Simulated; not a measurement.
# Magnetic state of zigzag V chain from several starts

Wanted: the moments of zigzag V chain and the energy of each order that was tried.

Main program and level: unnamed code; LDA; plane-wave spin-polarised DFT, collinear, default PAW files, relaxation of atoms.

## 1. The structure

The cell holds 2 atoms: 2 V. Its edges and angles: a = 12.000 Å, b = 12.000 Å, c = 2.959 Å, α = 90.0°, β = 90.0°, γ = 90.0°. model lattice. Vacuum lies along a and b. The structure's axis is c.

## 2. Coarse relaxation

The atoms that the input leaves free are moved downhill until their forces fall under the threshold; the cell stays fixed.

File input.yaml:

```yaml
crystal:
  lattice:
    - [12.0, 0.0, 0.0]
    - [0.0, 12.0, 0.0]
    - [0.0, 0.0, 2.9592]
  atoms:
    - { symbol: V, position: [0.4178, 0.5, 0.0], spin: 1.5 }
    - { symbol: V, position: [0.5822, 0.5, 0.5], spin: 1.5 }
magnetization:
  spin_polarized: true
kpoints:
  mp_grid: { grid: [1, 1, 8] }
hamiltonian:
  xc: lda
scf:
  occupations: { method: fermi_dirac, width: 0.1 }
  lower_state_search: "off"
relax:
  adjacent_minimum: "off"
  f_tol: 0.05
  max_steps: 40
```

The run is started by

```bash
$ dft run input.yaml --threads 4 --pin off --max-ram 8192MiB --backend cpu --events-out ev --progress --plain --runs-dir out
```

Numbers of over 12 decimals in the logs are rounded to 6 here.

Log:

```text
Engine: dft, aarch64-unknown-linux-gnu
Pseudopotentials: kind: paw
Pseudopotential: V, paw, valence charge 13, recommended cutoff 420 eV (normal), V.paw
Functional definition: SPW92
  exchange = slater_x
  correlation = pw_c
Crystal: 2 atoms, lattice volume = 426.125 Å³
Basis set: ecut = 420 eV, 8225 PW (Γ)
Bands: 19, of which v1, the nominal top of the filled ones, is band 13 counted from 1 (12 counted from 0)
Symmetry: 8 space group operations
Space group: Pmma (ITA 51), of the structure as read, at distance tolerance 7.5e-5 Å
Magnetic group: BNS 51.289 (UNI 387), of the structure as read, at distance tolerance 7.5e-5 Å
k-points: 5 of 8
Non-local potential: V, projectors of the file, l = 0: 3, l = 1: 2, l = 2: 3, l = 3: 1
PAW form: soft (Blöchl's): semilocal exchange-correlation on the pseudo side does not see the compensation charge
PAW frozen core: V, regenerated for the run's functional, and the local potential with it (the file was generated under x = pbe(κ = 0.804, μ = 0.219515), c = pbe(β = 0.066725))
PAW one-centre angular grid: V, 590 points (default); XC on 64 Gauss nodes
Initial density: superposition of atomic densities (neutral atoms: chi_scale 0, normalization atom)
Starting moments: Σ|m| = 3 μB on 2 of 2 sites
Initial wavefunctions: pseudopotential atomic-orbital guess
Functional: x = slater, c = lda
SCF iter   1: F=—  HF=-5716.414584 eV  |F-HF|=—  |Δ(HF+E_count)|=         —  Δρ=2.58e-2 (↑1.38e-2 ↓2.58e-2)  dr2=1.16e1  dr2_m=8.25e-1  M=1.839 μB ∫|m|=1.841 μB  β_m=0.30  ethr=3.10e-3  ⟨swp⟩=7.6  Hψ=1016  notcnv=0
preconditioner: auto → LDOS  [metal: Δε(μ)=0.069 eV  Ē_g=2.582 eV  σ=0.100 eV  W_gap=0.17  n_scr=36 (ndim 8)  ℏωp=5.7 eV  f_vac=0.745  D(μ)=4.20/eV (n_scr^D=20)]
spin=Collinear: LDOS preconditioning applied to the charge; magnetization (m = ρ↑ − ρ↓) channel mixes plain (no charge-response kernel on spin).
SCF iter   2: F=—  HF=-5714.089024 eV  |F-HF|=—  |Δ(HF+E_count)|=    2.33e0  Δρ=1.98e-2 (↑8.77e-3 ↓1.98e-2)  dr2=4.11e0  dr2_m=5.96e-1  M=1.611 μB ∫|m|=1.615 μB  β_m=0.30  ethr=3.10e-3  ⟨swp⟩=2.2  Hψ=383  notcnv=0
SCF iter   3: F=—  HF=-5713.287028 eV  |F-HF|=—  |Δ(HF+E_count)|=   8.02e-1  Δρ=1.03e-2 (↑1.03e-2 ↓1.00e-2)  dr2=3.32e-1  dr2_m=3.64e-1  M=1.615 μB ∫|m|=1.616 μB  β_m=0.30  ethr=3.10e-3  ⟨swp⟩=3.5  Hψ=397  notcnv=0
SCF iter   4: F=—  HF=-5713.320649 eV  |F-HF|=—  |Δ(HF+E_count)|=   3.36e-2  Δρ=1.03e-2 (↑7.17e-3 ↓1.03e-2)  dr2=2.66e-1  dr2_m=2.86e-1  M=1.411 μB ∫|m|=1.411 μB  β_m=0.30  ethr=1.28e-3  ⟨swp⟩=2.2  Hψ=364  notcnv=0
SCF iter   5: F=—  HF=-5713.322156 eV  |F-HF|=—  |Δ(HF+E_count)|=   1.51e-3  Δρ=7.53e-3 (↑7.53e-3 ↓6.87e-3)  dr2=2.19e-2  dr2_m=1.99e-1  M=1.300 μB ∫|m|=1.300 μB  β_m=0.30  ethr=1.02e-3  ⟨swp⟩=2.3  Hψ=299  notcnv=0
SCF iter   6: F=—  HF=-5713.347433 eV  |F-HF|=—  |Δ(HF+E_count)|=   2.53e-2  Δρ=6.20e-3 (↑6.20e-3 ↓6.20e-3)  dr2=2.98e-3  dr2_m=1.50e-1  M=1.172 μB ∫|m|=1.173 μB  β_m=0.30  ethr=8.44e-5  ⟨swp⟩=1.8  Hψ=230  notcnv=0
SCF iter   7: F=—  HF=-5713.366846 eV  |F-HF|=—  |Δ(HF+E_count)|=   1.94e-2  Δρ=5.45e-3 (↑5.36e-3 ↓5.45e-3)  dr2=5.42e-4  dr2_m=1.14e-1  M=1.058 μB ∫|m|=1.059 μB  β_m=0.30  ethr=1.14e-5  ⟨swp⟩=2.3  Hψ=280  notcnv=0
SCF iter   8: F=—  HF=-5713.381711 eV  |F-HF|=—  |Δ(HF+E_count)|=   1.49e-2  Δρ=4.77e-3 (↑4.77e-3 ↓4.63e-3)  dr2=1.85e-4  dr2_m=8.63e-2  M=0.960 μB ∫|m|=0.960 μB  β_m=0.30  ethr=2.09e-6  ⟨swp⟩=2.5  Hψ=351  notcnv=0
SCF iter   9: F=—  HF=-5713.393146 eV  |F-HF|=—  |Δ(HF+E_count)|=   1.14e-2  Δρ=4.16e-3 (↑4.08e-3 ↓4.16e-3)  dr2=1.15e-4  dr2_m=6.63e-2  M=0.869 μB ∫|m|=0.869 μB  β_m=0.30  ethr=7.13e-7  ⟨swp⟩=2.6  Hψ=373  notcnv=0
SCF iter  10: F=—  HF=-5713.402205 eV  |F-HF|=—  |Δ(HF+E_count)|=   9.06e-3  Δρ=3.66e-3 (↑3.58e-3 ↓3.66e-3)  dr2=1.41e-4  dr2_m=5.12e-2  M=0.787 μB ∫|m|=0.787 μB  β_m=0.30  ethr=4.43e-7  ⟨swp⟩=2.3  Hψ=340  notcnv=0
[...]
iter 17 did not close the SCF: its close was put off for the exchange–correlation potential of the local minority spin (scf_convergence_deferred on its scf_iter line)
SCF iter  17: F=-5713.439878 eV  HF=-5713.439877 eV  |F-HF|=1.06e-6  |Δ(HF+E_count)|=   1.87e-6  Δρ=1.45e-5 (↑9.38e-6 ↓1.45e-5)  dr2=5.46e-7  dr2_m=4.37e-7  M=0.005 μB ∫|m|=0.005 μB  β_m=0.83  ethr=6.29e-8  ⟨swp⟩=1.3  Hψ=665  notcnv=0
iter 18 did not close the SCF: its close was put off for a magnetic moment that had not settled (scf_convergence_deferred on its scf_iter line)
SCF iter  18: F=-5713.439879 eV  HF=-5713.439879 eV  |F-HF|=3.23e-7  |Δ(HF+E_count)|=   2.07e-6  Δρ=6.63e-6 (↑6.63e-6 ↓6.37e-6)  dr2=1.46e-7  dr2_m=1.21e-7  M=0.002 μB ∫|m|=0.003 μB  β_m=0.92  ethr=2.10e-9  ⟨swp⟩=1.0  Hψ=576  notcnv=0
SCF iter  19: F=-5713.439880 eV  HF=-5713.439880 eV  |F-HF|=1.33e-8  |Δ(HF+E_count)|=   8.25e-7  Δρ=2.55e-6 (↑2.55e-6 ↓2.52e-6)  dr2=3.96e-8  dr2_m=1.54e-8  M=0.001 μB ∫|m|=0.001 μB  ethr=5.60e-10  ⟨swp⟩=1.0  Hψ=605  notcnv=0
WARN: the starting moments were not kept: the SCF closed with an absolute magnetisation of 8.6e-4 μB, where they sum to 3 μB in size (2 sites). That is at most 0.1 of that sum. Measured as dr2_m measures the in/out step, that magnetisation stands 4.9e-8 eV from none, at or under the dr2_threshold of 6.3e-5 eV: it is no larger than a step whose dr2_m would equal this threshold. The system may hold no moment; this SCF  [...]
SCF 1 converged in 19 iterations: F = -5713.439880 eV  dr2 = 3.96e-8
[...]
relax step   1: F+E_penalty+E_count = -5713.43987989 eV  Δ(F+E_penalty+E_count) = +0.000e0 eV  max|allowed force component| = 3.867e0 eV/Å  Δτ_max = 0.0000 Å  (19 SCF iters, dr2 threshold 6.25e-5 eV, accepted)
[...]
relax step   2: F+E_penalty+E_count = -5714.39564868 eV  Δ(F+E_penalty+E_count) = -9.558e-1 eV  max|allowed force component| = 6.026e-1 eV/Å  Δτ_max = 0.1950 Å  (8 SCF iters, dr2 threshold 1.00e-4 eV, accepted)
[...]
relax step   4: F+E_penalty+E_count = -5714.44092525 eV  Δ(F+E_penalty+E_count) = -2.211e-2 eV  max|allowed force component| = 3.399e-1 eV/Å  Δτ_max = 0.0347 Å  (11 SCF iters, dr2 threshold 7.74e-6 eV, accepted)
[...]
relax step   6: F+E_penalty+E_count = -5714.45890783 eV  Δ(F+E_penalty+E_count) = -1.798e-2 eV  max|allowed force component| = 4.433e-1 eV/Å  Δτ_max = 0.0232 Å  (13 SCF iters, accepted)
[...]
relax step   8: F+E_penalty+E_count = -5714.54657141 eV  Δ(F+E_penalty+E_count) = -2.237e-4 eV  max|allowed force component| = 3.094e-1 eV/Å  Δτ_max = 0.0256 Å  (9 SCF iters, dr2 threshold 1.46e-5 eV, accepted)
[...]
relax step  10: F+E_penalty+E_count = -5714.55005586 eV  Δ(F+E_penalty+E_count) = -5.424e-4 eV  max|allowed force component| = 1.981e-2 eV/Å  Δτ_max = 0.0042 Å  (9 SCF iters, accepted)
SCF converged after 9 iterations
Magnetization: -0.0000 μB (13.0000 up, 13.0000 down)
Absolute magnetization: 0.0000 μB (∫|ρ↑−ρ↓|)
Spin contamination: 0.0000 ħ² per cell (⟨S²⟩ above its minimum at these occupations)
Per-site moments (μB) at R_I (Å): [(-2.844581737532481e-6, 0.797451), (-2.844581737427533e-6, 0.797451)]
Free energy (F): -5714.550056 eV
Harris-Foulkes:  -5714.550056 eV  (|F-HF|=7.28e-12)
Internal energy: -5714.439101 eV  (E = F + TS)
E sigma→0 (E₀):  -5714.494579 eV
Entropy (-TS):   -0.110955 eV (-55.477 meV/atom)
Fermi energy:    -2.658948 eV
--- Per-component energies (eV) ---
  E_band       = -772.146147
  E_kinetic    = 679.788079
  E_local      = -10018.399941  (includes V_loc(G=0)·N_el)
  E_nonlocal   = -64.923221
  E_hartree    = 4686.139336
  E_xc         = -253.130438
  E_vxc        = -322.580140  (∫ρ·V_xc dr)
  E_paw        = -2136.049326  (= ΣΔE_a)
  E_vpaw       = -418.310235  (= ΣTr[D̂ρ^β])
  E_aug_tail   = 0.000518  (compensation charges beyond the density's cutoff)
  E_ewald      = 1391.443592
  E_core_change = 0.692300  (= ΣΔE_core)
  E_smearing   = -0.110955  (= −TS)
  E_closure    = 0.000000  (closes the sum)
  Σ components = -5714.550056   (vs F -5714.550056, Δ=0.00e0)
--- Forces (eV/Å), atoms counted from 1 ---
  atom   1  V     -0.01980736     0.00000000     0.00000000
  atom   2  V      0.01980736     0.00000000     0.00000000
  max |Σ_I F_I| component: 3.47e-18 eV/Å
--- Relaxed structure (10 steps of the walk, 9 accepted, 0 SCFs on fresh bases) ---
  F+E_penalty+E_count = -5714.55005586 eV   max|allowed force component| = 1.981e-2 eV/Å
  atoms:
    - { symbol: V, position: [0.448157, 0.5, 0.0] }
    - { symbol: V, position: [0.551843, 0.5, 0.5] }
```

It took 15 s on 4 threads of Arm Neoverse V2, shared host; peak memory 0.6 GiB; 56 s of CPU time.

Step by step:

```tsv
step	energy less that of the first step (eV)	largest force component (eV/Å)
1	0.0000	3.8669
2	-0.9558	0.6026
3	-0.9789	0.3518
4	-1.0010	0.3399
5	-0.9062	3.5885
6	-1.0190	0.4433
7	-1.1065	0.2314
8	-1.1067	0.3094
9	-1.1096	0.1074
10	-1.1102	0.0198
```

Relaxation step 5 was tried and not accepted.

Forces are held to the 8 operations that the run works with; a distortion that breaks them can't arise in this run.

The atoms that moved most (Å):

```tsv
atom	dx	dy	dz	length
V1	0.364	0.000	0.000	0.364
V2	-0.364	0.000	0.000	0.364
```

The relaxed structure:

```xyz
2
Lattice="12.0000 0.0000 0.0000 0.0000 12.0000 0.0000 0.0000 0.0000 2.9592" Properties=species:S:1:pos:R:3
V     5.3779    6.0000    0.0000
V     6.6221    6.0000    1.4796
```

The relaxation ends 555 meV an atom lower, with a largest force component of 0.020 eV/Å.

## 3. Relaxing the structure

The relaxation goes on from the geometry reached so far.

input.yaml, the sections that differ from step 2:

```yaml
crystal:
  lattice:
    - [12.0, 0.0, 0.0]
    - [0.0, 12.0, 0.0]
    - [0.0, 0.0, 2.9592]
  atoms:
    - { symbol: V, position: [0.44815714, 0.5, 0.0], spin: 1.5 }
    - { symbol: V, position: [0.55184286, 0.5, 0.5], spin: 1.5 }
kpoints:
  mp_grid: { grid: [1, 1, 12] }
relax:
  adjacent_minimum: "off"
  f_tol: 0.01
  max_steps: 60
# magnetization, hamiltonian, scf: as in step 2
```

Log:

```text
[...]
Crystal: 2 atoms, lattice volume = 426.125 Å³
Basis set: ecut = 420 eV, 8225 PW (Γ)
Bands: 19, of which v1, the nominal top of the filled ones, is band 13 counted from 1 (12 counted from 0)
[... 1 set-up line as in the run before ...]
[...]
k-points: 7 of 12
[...]
Starting moments: Σ|m| = 3 μB on 2 of 2 sites
[...]
SCF iter   1: F=—  HF=-5719.774056 eV  |F-HF|=—  |Δ(HF+E_count)|=         —  Δρ=4.41e-2 (↑1.54e-2 ↓4.41e-2)  dr2=2.04e1  dr2_m=2.18e0  M=0.905 μB ∫|m|=0.912 μB  β_m=0.30  ethr=3.10e-3  ⟨swp⟩=9.3  Hψ=1648  notcnv=0
[...]
SCF iter  16: F=-5714.538267 eV  HF=-5714.538267 eV  |F-HF|=1.61e-10  |Δ(HF+E_count)|=   1.22e-8  Δρ=4.50e-7 (↑3.24e-7 ↓4.50e-7)  dr2=8.76e-10  dr2_m=3.61e-10  M=-0.000 μB ∫|m|=0.000 μB  ethr=3.63e-11  ⟨swp⟩=1.0  Hψ=751  notcnv=0
[...]
SCF 1 converged in 16 iterations: F = -5714.538267 eV  dr2 = 8.76e-10
[...]
relax step   1: F+E_penalty+E_count = -5714.53826653 eV  Δ(F+E_penalty+E_count) = +0.000e0 eV  max|allowed force component| = 3.621e-1 eV/Å  Δτ_max = 0.0000 Å  (16 SCF iters, dr2 threshold 2.50e-6 eV, accepted)
[...]
relax step   2: F+E_penalty+E_count = -5714.54304575 eV  Δ(F+E_penalty+E_count) = -4.779e-3 eV  max|allowed force component| = 2.933e-1 eV/Å  Δτ_max = 0.0072 Å  (7 SCF iters, dr2 threshold 8.19e-6 eV, accepted)
[...]
relax step   4: F+E_penalty+E_count = -5714.54778323 eV  Δ(F+E_penalty+E_count) = -4.737e-3 eV  max|allowed force component| = 1.005e-1 eV/Å  Δτ_max = 0.0116 Å  (10 SCF iters, accepted)
[...]
relax step   6: F+E_penalty+E_count = -5714.54823115 eV  Δ(F+E_penalty+E_count) = -6.337e-5 eV  max|allowed force component| = 9.959e-4 eV/Å  Δτ_max = 0.0016 Å  (7 SCF iters, dr2 threshold 2.01e-7 eV, accepted)
[...]
relax step   7: F+E_penalty+E_count = -5714.54823115 eV  Δ(F+E_penalty+E_count) = -7.276e-12 eV  max|allowed force component| = 1.005e-3 eV/Å  Δτ_max = 0.0000 Å  (2 SCF iters, accepted)
SCF converged after 2 iterations
Magnetization: -0.0000 μB (13.0000 up, 13.0000 down)
Absolute magnetization: 0.0000 μB (∫|ρ↑−ρ↓|, with the PAW one-centre terms)
[...]
Per-site moments (μB) at R_I (Å): [(-1.5762534500305419e-6, 0.785351), (-1.576253450097585e-6, 0.785351)]
Free energy (F): -5714.548231 eV
[...]
Internal energy: -5714.456655 eV  (E = F + TS)
E sigma→0 (E₀):  -5714.502443 eV
Entropy (-TS):   -0.091577 eV (-45.788 meV/atom)
Fermi energy:    -2.671541 eV
[...]
--- Forces (eV/Å), atoms counted from 1 ---
  atom   1  V      0.00100511     0.00000000     0.00000000
  atom   2  V     -0.00100511     0.00000000     0.00000000
  max |Σ_I F_I| component: 0.00e0 eV/Å
--- Relaxed structure (7 steps of the walk, 6 accepted, 0 SCFs on fresh bases) ---
  F+E_penalty+E_count = -5714.54823115 eV   max|allowed force component| = 1.005e-3 eV/Å
  atoms:
    - { symbol: V, position: [0.450077, 0.5, 0.0] }
    - { symbol: V, position: [0.549923, 0.5, 0.5] }
```

Elapsed: 11 s, on 4 threads; peak memory 0.63 GiB.

The steps of the relaxation:

```tsv
step	energy less that of the first step (eV)	largest force component (eV/Å)
1	0.0000	0.3621
2	-0.0048	0.2933
3	-0.0035	0.5078
4	-0.0095	0.1005
5	-0.0099	0.0414
6	-0.0100	0.0010
7	-0.0100	0.0010
```

Relaxation step 3 was tried and not accepted.

Forces are held to the 8 operations that the run works with; a distortion that breaks them can't arise in this run.

The atoms that moved most (Å):

```tsv
atom	dx	dy	dz	length
V1	0.023	0.000	0.000	0.023
V2	-0.023	0.000	0.000	0.023
```

Final coordinates:

```xyz
2
Lattice="12.0000 0.0000 0.0000 0.0000 12.0000 0.0000 0.0000 0.0000 2.9592" Properties=species:S:1:pos:R:3
V     5.4009    6.0000    0.0000
V     6.5991    6.0000    1.4796
```

The relaxation ends 5.0 meV an atom lower, with a largest force component of 0.0010 eV/Å.

## 4. Order 1, typed as ferro ++

The first start has every moment pointing the same way.

input.yaml, the sections that differ from step 3:

```yaml
crystal:
  lattice:
    - [12.0, 0.0, 0.0]
    - [0.0, 12.0, 0.0]
    - [0.0, 0.0, 2.9592]
  atoms:
    - { symbol: V, position: [0.45007737, 0.5, 0.0], spin: 1.5 }
    - { symbol: V, position: [0.54992263, 0.5, 0.5], spin: 1.5 }
checkpoint:
  write: ground.run
  compress: false
  write_wavefunctions: false
  write_every: 100000
# magnetization, kpoints, hamiltonian, scf: as in step 3
# relax: removed
```

Log:

```text
[...]
Crystal: 2 atoms, lattice volume = 426.125 Å³
Basis set: ecut = 420 eV, 8225 PW (Γ)
Bands: 19, of which v1, the nominal top of the filled ones, is band 13 counted from 1 (12 counted from 0)
[... 1 set-up line as in the run before ...]
[...]
k-points: 7 of 12
[...]
Starting moments: Σ|m| = 3 μB on 2 of 2 sites
[...]
SCF iter   1: F=—  HF=-5719.949808 eV  |F-HF|=—  |Δ(HF+E_count)|=         —  Δρ=4.56e-2 (↑1.53e-2 ↓4.56e-2)  dr2=2.11e1  dr2_m=2.31e0  M=0.825 μB ∫|m|=0.828 μB  β_m=0.30  ethr=3.10e-3  ⟨swp⟩=9.4  Hψ=1655  notcnv=0
[...]
SCF iter  17: F=-5714.548231 eV  HF=-5714.548231 eV  |F-HF|=1.36e-11  |Δ(HF+E_count)|=  4.52e-10  Δρ=7.42e-8 (↑7.38e-8 ↓7.42e-8)  dr2=5.73e-12  dr2_m=1.95e-11  M=0.000 μB ∫|m|=0.000 μB  ethr=1.00e-12  ⟨swp⟩=1.0  Hψ=751  notcnv=0
[...]
SCF 1 converged in 17 iterations: F = -5714.548231 eV  dr2 = 5.73e-12
[...]
SCF converged after 17 iterations
Magnetization: 0.0000 μB (13.0000 up, 13.0000 down)
Absolute magnetization: 0.0000 μB (∫|ρ↑−ρ↓|, with the PAW one-centre terms)
[...]
Per-site moments (μB) at R_I (Å): [(1.5320974423764074e-6, 0.785351), (1.5320974424253784e-6, 0.785351)]
Free energy (F): -5714.548231 eV
[...]
Internal energy: -5714.456655 eV  (E = F + TS)
E sigma→0 (E₀):  -5714.502443 eV
Entropy (-TS):   -0.091577 eV (-45.788 meV/atom)
Fermi energy:    -2.671530 eV
[...]
```

It took 3.1 s on 4 threads; peak memory 0.61 GiB; 12 s of CPU time.

The site moment vanishes on all atoms.

The run ends non-magnetic by the rule used here (no moment over 0.15 μB; the largest is 0.000).

## 5. Start 2: antiferro +−

Opposed moments come next; the k mesh has the same density, so that energies compare.

input.yaml: that of step 4 with these lines changed.

```diff
@@ -7,3 +7,3 @@
     - { symbol: V, position: [0.45007737, 0.5, 0.0], spin: 1.5 }
-    - { symbol: V, position: [0.54992263, 0.5, 0.5], spin: 1.5 }
+    - { symbol: V, position: [0.54992263, 0.5, 0.5], spin: -1.5 }
 magnetization:
```

Log:

```text
[...]
Crystal: 2 atoms, lattice volume = 426.125 Å³
Basis set: ecut = 420 eV, 8225 PW (Γ)
Bands: 19, of which v1, the nominal top of the filled ones, is band 13 counted from 1 (12 counted from 0)
Symmetry: 4 space group operations
[...]
k-points: 7 of 12
[...]
Starting moments: Σ|m| = 3 μB on 2 of 2 sites
Starting magnetic order: antiferromagnet; an inversion exchanges its spin sublattices: spin-degenerate at every k-point
[...]
SCF iter   1: F=—  HF=-5720.424027 eV  |F-HF|=—  |Δ(HF+E_count)|=         —  Δρ=2.66e-2 (↑2.66e-2 ↓2.66e-2)  dr2=2.20e1  dr2_m=3.90e-1  M=0.000 μB ∫|m|=1.985 μB  β_m=0.30  ethr=3.10e-3  ⟨swp⟩=9.4  Hψ=1650  notcnv=0
[...]
SCF iter  20: F=-5714.548231 eV  HF=-5714.548231 eV  |F-HF|=9.09e-13  |Δ(HF+E_count)|=  1.85e-10  Δρ=3.32e-8 (↑2.82e-8 ↓3.32e-8)  dr2=1.37e-11  dr2_m=1.03e-12  M=0.000 μB ∫|m|=0.000 μB  ethr=1.00e-12  ⟨swp⟩=1.0  Hψ=745  notcnv=0
[...]
SCF 1 converged in 20 iterations: F = -5714.548231 eV  dr2 = 1.37e-11
[...]
SCF converged after 20 iterations
Magnetization: 0.0000 μB (13.0000 up, 13.0000 down)
Absolute magnetization: 0.0000 μB (∫|ρ↑−ρ↓|, with the PAW one-centre terms)
[...]
Per-site moments (μB) at R_I (Å): [(7.183216730884573e-7, 0.785351), (-2.846905817263807e-7, 0.785351)]
Free energy (F): -5714.548231 eV
[...]
Internal energy: -5714.456655 eV  (E = F + TS)
E sigma→0 (E₀):  -5714.502443 eV
Entropy (-TS):   -0.091577 eV (-45.788 meV/atom)
Fermi energy:    -2.671525 eV
[...]
```

Wall time 4.6 s (4 threads); peak memory 0.58 GiB; 17 s of CPU time.

The site moment vanishes on all atoms.

The run ends non-magnetic by the rule used here (no moment over 0.15 μB; the largest is 0.000).

## 6. Outcome

| Quantity | Value |
| --- | --- |
| lowest state found | non-magnetic |
| starts that kept a moment | 0 of 2 |

**Reading.** None of the 2 starts keeps a moment, so these runs find no magnetism at this level; orders in larger cells may still exist. The runs' energies spread over under 0.001 meV an atom.

Caveats: Only free energies at a smearing of 0.1 eV are compared; with states at the Fermi level the differences shift at zero width. Only 1 distinct end states were reached, which is no proof of the ground state: further patterns and wavevectors are not in the ranking. The program's own search for lower states was off in the run that this rests on.

[Logs and program files are shortened in this print: banners, set-up blocks, solver, clock and traceback lines can be left out without a mark of their own.]

[Logs are printed without paths, hosts, clocks, repeated set-up lines and the standing remarks that a program may print on its own settings, such as how far it seeks lower states.]

[Hosts, paths, dates, database ids (printed as entryN), source tags and the programs' standing remarks are cut or masked in the printed files.]

[Where a cell is said to come from a database of computed structures, the database is the Materials Project.]
